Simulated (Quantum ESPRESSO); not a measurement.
**Pt (Fm-3m): phonons and their coupling to the electrons**

How strong is the electron-phonon coupling in Pt (Fm-3m)?

Program: Quantum ESPRESSO 7.5. Level of theory: DFT PBE, scalar-relativistic, plane waves, PseudoDojo norm-conserving pseudopotentials. Results are calculated unless marked as measured.

### 1. Starting point

It takes space group Fm-3m (No. 225, cubic). The conventional cell has a = 3.922 Å, b = 3.922 Å, c = 3.922 Å, α = 90.00°, β = 90.00°, γ = 90.00°. Nearest to Pt lie 12 Pt at 2.77 Å.

Structure file:

```cif
data_structure
_symmetry_space_group_name_H-M 'P 1'
_symmetry_Int_Tables_number 1
_cell_length_a 2.7731
_cell_length_b 2.7731
_cell_length_c 2.7731
_cell_angle_alpha 60.000
_cell_angle_beta 60.000
_cell_angle_gamma 60.000
_cell_volume 15.08
loop_
_atom_site_label
_atom_site_type_symbol
_atom_site_fract_x
_atom_site_fract_y
_atom_site_fract_z
_atom_site_occupancy
Pt1 Pt 0.00000 0.00000 0.00000 1
```

### 2. A probe with smearing

Before anything dear is run, a loose run with smearing shows whether this is a metal and how far the cell is from rest.

probe.in

```
&CONTROL
  calculation = 'scf'
  prefix      = 'x'
  outdir      = './tmp'
  pseudo_dir  = './pseudo'
  tprnfor     = .true.
  tstress     = .true.
  verbosity   = 'high'
/
&SYSTEM
  ibrav       = 0
  nat         = 1
  ntyp        = 1
  ecutwfc     = 84.0
  occupations = 'smearing'
  smearing    = 'gaussian'
  degauss     = 0.01
/
&ELECTRONS
  conv_thr         = 1.0d-07
  mixing_beta      = 0.7
  electron_maxstep = 100
/
ATOMIC_SPECIES
 Pt    195.0840  Pt.upf
CELL_PARAMETERS angstrom
     0.000000000    1.960900000    1.960900000
     1.960900000    0.000000000    1.960900000
     1.960900000    1.960900000    0.000000000
ATOMIC_POSITIONS crystal
 Pt     0.000000000   0.000000000   0.000000000
K_POINTS automatic
 8 8 8 0 0 0
```

Started as:

```
> OMP_NUM_THREADS=1 mpirun -n 8 pw.x -nk 8 -in probe.in > probe.out
```

What it wrote:

```text
[banners, grids, parts of the stress and lines that vanish by symmetry left out]
Program PWSCF v.7.5
     Message from routine setup:
     using ibrav=0 with symmetry is DISCOURAGED, use correct ibrav instead
[...]
kinetic-energy cutoff     =      84.0000  Ry
     charge density cutoff     =     336.0000  Ry
     scf convergence threshold =      1.0E-07
[...]
Exchange-correlation= PBE
                           (   1   4   3   4   0   0   0)
[...]
48 Sym. Ops., with inversion, found
[...]
(     0          1          0      )
                  (     0          0          1      )
[...]
( -0.0000000  1.0000000  0.0000000 )
                  ( -0.0000000  0.0000000  1.0000000 )
[...]
(     1          0         -1      )
                  (     0          0         -1      )
[...]
(  1.0000000 -0.0000000 -0.0000000 )
                  (  0.0000000 -1.0000000 -0.0000000 )
[...]
(    -1          1          0      )
                  (     0          1         -1      )
[...]
( -1.0000000  0.0000000 -0.0000000 )
                  ( -0.0000000  1.0000000 -0.0000000 )
[...]
number of k points=    29  Gaussian smearing, width (Ry)=  0.0100
[...]
End of self-consistent calculation
[...]
the Fermi energy is    23.5003 ev
!    total energy              =    -261.18325831 Ry
[...]
convergence has been achieved in   6 iterations
[...]
atom    1 type  1   force =     0.00000000    0.00000000    0.00000000
[...]
Total force =     0.000000     Total SCF correction =     0.000000
[...]
total   stress  (Ry/bohr**3)                   (kbar)     P=       89.74
[...]
XML data file, charge density, pseudopotentials, collected wavefunctions

   JOB DONE.
```

Run time: 1.4 s. Hardware: 8 MPI ranks of Arm Neoverse V2, shared host; 10 s of CPU time.

Numbers from this step:

* volume per atom: 15.08 Å³
* pressure: 8.974 GPa
* gap on the k-mesh: 0 eV

No gap opens on this mesh, so smearing is kept; the start stands at 9.0 GPa.

### 3. Relaxing the cell and atoms

The relaxation runs at a cutoff a fifth above that of the response, since stress converges more slowly with the basis than frequencies do. Forces and stress are brought to rest with tight thresholds.

relax.in

```
&CONTROL
  calculation   = 'vc-relax'
  prefix        = 'x'
  outdir        = './tmp'
  pseudo_dir    = './pseudo'
  tprnfor       = .true.
  tstress       = .true.
  forc_conv_thr = 2.0d-05
  etot_conv_thr = 1.0d-07
  nstep         = 40
/
&SYSTEM
  ibrav       = 0
  nat         = 1
  ntyp        = 1
  ecutwfc     = 101
  occupations = 'smearing'
  smearing    = 'mv'
  degauss     = 0.02
/
&ELECTRONS
  conv_thr         = 1.0d-11
  mixing_beta      = 0.7
  electron_maxstep = 100
/
&IONS
/
&CELL
  press_conv_thr = 0.2
/
ATOMIC_SPECIES
 Pt    195.0840  Pt.upf
CELL_PARAMETERS angstrom
     0.000000000    1.960900000    1.960900000
     1.960900000    0.000000000    1.960900000
     1.960900000    1.960900000    0.000000000
ATOMIC_POSITIONS crystal
 Pt     0.000000000   0.000000000   0.000000000
K_POINTS automatic
 16 16 16 0 0 0
```

Started as:

```
> OMP_NUM_THREADS=1 mpirun -n 8 pw.x -nk 8 -in relax.in > relax.out
```

What it wrote:

```text
[banners, grids, parts of the stress and lines that vanish by symmetry left out]
[banner, memory and clock lines left out]
Program PWSCF v.7.5

[...]
kinetic-energy cutoff     =     101.0000  Ry
     charge density cutoff     =     404.0000  Ry
     scf convergence threshold =      1.0E-11
[...]
energy convergence thresh.=      1.0E-07
     force convergence thresh. =      2.0E-05
     press convergence thresh. =      2.0E-01
     Exchange-correlation= PBE
                           (   1   4   3   4   0   0   0)
[...]
48 Sym. Ops., with inversion, found
[...]
number of k points=   145  Marzari-Vanderbilt smearing, width (Ry)=  0.0200
[...]
End of self-consistent calculation
[...]
the Fermi energy is    23.5782 ev
!    total energy              =    -261.18375383 Ry
[...]
convergence has been achieved in   9 iterations
[...]
atom    1 type  1   force =     0.00000000    0.00000000    0.00000000
     Total force =     0.000000     Total SCF correction =     0.000000
[...]
total   stress  (Ry/bohr**3)                   (kbar)     P=       93.69
[...]
number of bfgs steps    =   0
[...]
CELL_PARAMETERS (angstrom)
[...]
ATOMIC_POSITIONS (crystal)
Pt               0.0000000000        0.0000000000        0.0000000000
[...]
New effective cutoffs (rho, wfc):  389.99   97.86
[...]
End of self-consistent calculation
[...]
the Fermi energy is    22.1311 ev
!    total energy              =    -261.18468241 Ry
[...]
convergence has been achieved in   6 iterations
[...]
atom    1 type  1   force =     0.00000000    0.00000000    0.00000000
     Total force =     0.000000     Total SCF correction =     0.000000
[...]
total   stress  (Ry/bohr**3)                   (kbar)     P=      -31.99
[...]
number of bfgs steps    =   1
[...]
CELL_PARAMETERS (angstrom)
[...]
ATOMIC_POSITIONS (crystal)
Pt               0.0000000000        0.0000000000        0.0000000000
[...]
New effective cutoffs (rho, wfc):  393.20   98.66
[...]
End of self-consistent calculation
[...]
the Fermi energy is    22.4991 ev
!    total energy              =    -261.18483685 Ry
[...]
convergence has been achieved in   6 iterations
[...]
atom    1 type  1   force =     0.00000000    0.00000000    0.00000000
     Total force =     0.000000     Total SCF correction =     0.000000
[...]
total   stress  (Ry/bohr**3)                   (kbar)     P=       -2.49
[...]
number of bfgs steps    =   2
[...]
CELL_PARAMETERS (angstrom)
[...]
ATOMIC_POSITIONS (crystal)
Pt               0.0000000000        0.0000000000        0.0000000000
[...]
New effective cutoffs (rho, wfc):  393.47   98.73
[...]
End of self-consistent calculation
[...]
the Fermi energy is    22.5302 ev
!    total energy              =    -261.18483774 Ry
[...]
convergence has been achieved in   5 iterations
[...]
atom    1 type  1   force =     0.00000000    0.00000000    0.00000000
     Total force =     0.000000     Total SCF correction =     0.000000
[...]
total   stress  (Ry/bohr**3)                   (kbar)     P=        0.08
[...]
number of bfgs steps    =   3
[...]
small trust_radius: resetting bfgs history
[...]
CELL_PARAMETERS (angstrom)
[...]
ATOMIC_POSITIONS (crystal)
Pt               0.0000000000        0.0000000000        0.0000000000
[...]
New effective cutoffs (rho, wfc):  393.46   98.73
[...]
End of self-consistent calculation
[...]
the Fermi energy is    22.5290 ev
!    total energy              =    -261.18483774 Ry
[...]
convergence has been achieved in   3 iterations
[...]
atom    1 type  1   force =     0.00000000    0.00000000    0.00000000
     Total force =     0.000000     Total SCF correction =     0.000000
[...]
total   stress  (Ry/bohr**3)                   (kbar)     P=       -0.02
[...]
bfgs converged in   5 scf cycles and   4 bfgs steps
[...]
End of BFGS Geometry Optimization
     Final enthalpy           =    -261.1848377373 Ry
     File ./tmp/x.bfgs deleted, as requested
[...]
CELL_PARAMETERS (angstrom)
[...]
ATOMIC_POSITIONS (crystal)
Pt               0.0000000000        0.0000000000        0.0000000000
[...]
Final scf calculation at the relaxed structure.
[...]
kinetic-energy cutoff     =     101.0000  Ry
     charge density cutoff     =     404.0000  Ry
     scf convergence threshold =      1.0E-13
[...]
press convergence thresh. =      2.0E-01
     Exchange-correlation= PBE
                           (   1   4   3   4   0   0   0)
[...]
48 Sym. Ops., with inversion, found
[...]
number of k points=   145  Marzari-Vanderbilt smearing, width (Ry)=  0.0200
[...]
End of self-consistent calculation
[...]
the Fermi energy is    22.5290 ev
!    total energy              =    -261.18484623 Ry
[...]
convergence has been achieved in   9 iterations
[...]
atom    1 type  1   force =     0.00000000    0.00000000    0.00000000
     Total force =     0.000000     Total SCF correction =     0.000000
[...]
total   stress  (Ry/bohr**3)                   (kbar)     P=       -0.01
[...]
XML data file, charge density, pseudopotentials, collected wavefunctions
```

It took 32 s on 8 MPI ranks; 4.2 min of CPU time.

The steps of the relaxation:

| step | energy less that of the first step (eV) | largest force (eV/Å) | pressure (GPa) | volume (Å³) |
| --- | --- | --- | --- | --- |
| 1 | 0.0000 | 0.0000 | 9.37 | 15.08 |
| 2 | -0.0126 | 0.0000 | -3.20 | 15.81 |
| 3 | -0.0147 | 0.0000 | -0.25 | 15.62 |
| 4 | -0.0147 | 0.0000 | 0.01 | 15.60 |
| 5 | -0.0147 | 0.0000 | 0.00 | 15.60 |
| 6 | -0.0149 | 0.0000 | 0.00 | 15.60 |

| conventional cell, symmetrised | before | after | change |
| --- | --- | --- | --- |
| a (Å) | 3.922 | 3.967 | +1.1 % |
| b (Å) | 3.922 | 3.967 | +1.1 % |
| c (Å) | 3.922 | 3.967 | +1.1 % |
| volume (Å³/atom) | 15.08 | 15.60 | +3.5 % |

Final coordinates:

```cif
data_structure
_symmetry_space_group_name_H-M 'P 1'
_symmetry_Int_Tables_number 1
_cell_length_a 2.8049
_cell_length_b 2.8049
_cell_length_c 2.8049
_cell_angle_alpha 60.000
_cell_angle_beta 60.000
_cell_angle_gamma 60.000
_cell_volume 15.60
loop_
_atom_site_label
_atom_site_type_symbol
_atom_site_fract_x
_atom_site_fract_y
_atom_site_fract_z
_atom_site_occupancy
Pt1 Pt 0.00000 0.00000 0.00000 1
```

The last row of the table of steps is pw.x's closing run on a basis chosen anew for the final cell, so its energy can jump.

Read from the output:

```yaml
volume_per_atom: 15.60 Å³
pressure: -0.001 GPa
```

The volume changes by +3.5 % from the cell with which this run began.

### 4. Ground state

The response is built on this ground state, so it is converged far tighter than an energy would need. Smearing stays on, as the first look found no gap above 0.3 eV.

scf.in

```
&CONTROL
  calculation = 'scf'
  prefix      = 'x'
  outdir      = './tmp'
  pseudo_dir  = './pseudo'
  tprnfor     = .true.
  tstress     = .true.
/
&SYSTEM
  ibrav       = 0
  nat         = 1
  ntyp        = 1
  ecutwfc     = 84.0
  occupations = 'smearing'
  smearing    = 'mv'
  degauss     = 0.02
/
&ELECTRONS
  conv_thr         = 1.0d-12
  mixing_beta      = 0.7
  electron_maxstep = 100
/
ATOMIC_SPECIES
 Pt    195.0840  Pt.upf
CELL_PARAMETERS angstrom
     0.000000000    1.983330595    1.983330595
     1.983330595    0.000000000    1.983330595
     1.983330595    1.983330595    0.000000000
ATOMIC_POSITIONS crystal
 Pt     0.000000000   0.000000000   0.000000000
K_POINTS automatic
 16 16 16 0 0 0
```

Started as:

```
> OMP_NUM_THREADS=1 mpirun -n 8 pw.x -nk 8 -in scf.in > scf.out
```

What it wrote:

```text
[banners, grids, parts of the stress and lines that vanish by symmetry left out]
[banner, memory and clock lines left out]
Program PWSCF v.7.5

[...]
kinetic-energy cutoff     =      84.0000  Ry
     charge density cutoff     =     336.0000  Ry
     scf convergence threshold =      1.0E-12
[...]
Exchange-correlation= PBE
                           (   1   4   3   4   0   0   0)
[...]
48 Sym. Ops., with inversion, found
[...]
number of k points=   145  Marzari-Vanderbilt smearing, width (Ry)=  0.0200
[...]
End of self-consistent calculation
[...]
the Fermi energy is    22.5289 ev
!    total energy              =    -261.18480482 Ry
[...]
convergence has been achieved in   9 iterations
[...]
atom    1 type  1   force =     0.00000000    0.00000000    0.00000000
     Total force =     0.000000     Total SCF correction =     0.000000
[...]
total   stress  (Ry/bohr**3)                   (kbar)     P=       -0.05
[...]
XML data file, charge density, pseudopotentials, collected wavefunctions
```

The job ended after 4.4 s (8 MPI ranks; 35 s of CPU time).

Numbers from this step:

| Quantity | Value |
| --- | --- |
| pressure | -0.005 GPa |

The cell stands at -0.005 GPa, close enough for phonons.

### 5. Levels on a dense mesh

The coupling is a sum over pairs of states at the Fermi level and needs a much denser mesh than the density does.

scf_fit.in, as its differences from scf.in of step 4:

```diff
@@ -16,5 +16,6 @@
   degauss     = 0.02
+  la2F        = .true.
 /
 &ELECTRONS
-  conv_thr         = 1.0d-12
+  conv_thr         = 1.0d-10
   mixing_beta      = 0.7
@@ -31,2 +32,2 @@
 K_POINTS automatic
- 16 16 16 0 0 0
+ 48 48 48 0 0 0
```

Started as:

```
> OMP_NUM_THREADS=1 mpirun -n 8 pw.x -nk 8 -in scf_fit.in > scf_fit.out
```

What it wrote:

```text
[banners, grids, parts of the stress and lines that vanish by symmetry left out]
[banner, memory and clock lines left out]
Program PWSCF v.7.5

[...]
kinetic-energy cutoff     =      84.0000  Ry
     charge density cutoff     =     336.0000  Ry
     scf convergence threshold =      1.0E-10
[...]
Exchange-correlation= PBE
                           (   1   4   3   4   0   0   0)
[...]
48 Sym. Ops., with inversion, found
[...]
number of k points=  2769  Marzari-Vanderbilt smearing, width (Ry)=  0.0200
[...]
End of self-consistent calculation
[...]
the Fermi energy is    22.5413 ev
!    total energy              =    -261.18484061 Ry
[...]
convergence has been achieved in   8 iterations
[...]
atom    1 type  1   force =     0.00000000    0.00000000    0.00000000
     Total force =     0.000000     Total SCF correction =     0.000000
[...]
total   stress  (Ry/bohr**3)                   (kbar)     P=        0.51
[...]
XML data file, charge density, pseudopotentials, collected wavefunctions
```

Run time: 59 s. Hardware: 8 MPI ranks; 7.8 min of CPU time.

This step gave:

```
pressure : 0.05100 GPa
```

### 6. Self-consistent run for the response

The run on the dense mesh left its levels for the electron-phonon sums; ph.x needs the ground state on the coarse mesh, so pw.x runs once more in the same folder.

scf.in is that of step 4.

Started as:

```
> OMP_NUM_THREADS=1 mpirun -n 8 pw.x -nk 8 -in scf.in > scf.out
```

What it wrote:

```text
[banners, grids, parts of the stress and lines that vanish by symmetry left out]
[banner, memory and clock lines left out]
Program PWSCF v.7.5

[...]
kinetic-energy cutoff     =      84.0000  Ry
     charge density cutoff     =     336.0000  Ry
     scf convergence threshold =      1.0E-12
[...]
Exchange-correlation= PBE
                           (   1   4   3   4   0   0   0)
[...]
48 Sym. Ops., with inversion, found
[...]
number of k points=   145  Marzari-Vanderbilt smearing, width (Ry)=  0.0200
[...]
End of self-consistent calculation
[...]
the Fermi energy is    22.5289 ev
!    total energy              =    -261.18480482 Ry
[...]
convergence has been achieved in   9 iterations
[...]
atom    1 type  1   force =     0.00000000    0.00000000    0.00000000
     Total force =     0.000000     Total SCF correction =     0.000000
[...]
total   stress  (Ry/bohr**3)                   (kbar)     P=       -0.05
[...]
XML data file, charge density, pseudopotentials, collected wavefunctions
```

The job ended after 4.4 s (8 MPI ranks; 35 s of CPU time).

Read from the output:

| Item | Value |
| --- | --- |
| pressure | -0.005 GPa |

(Part 1 of 3 ends here.)

[Host names and launcher messages were left out of these logs when they were recorded.]

[Logs are printed without paths, hosts, clocks, repeated set-up lines and the standing remarks that a program may print on its own settings, such as how far it seeks lower states.]

[Hosts, paths, dates, database ids (printed as entryN), source tags and the programs' standing remarks are cut or masked in the printed files.]
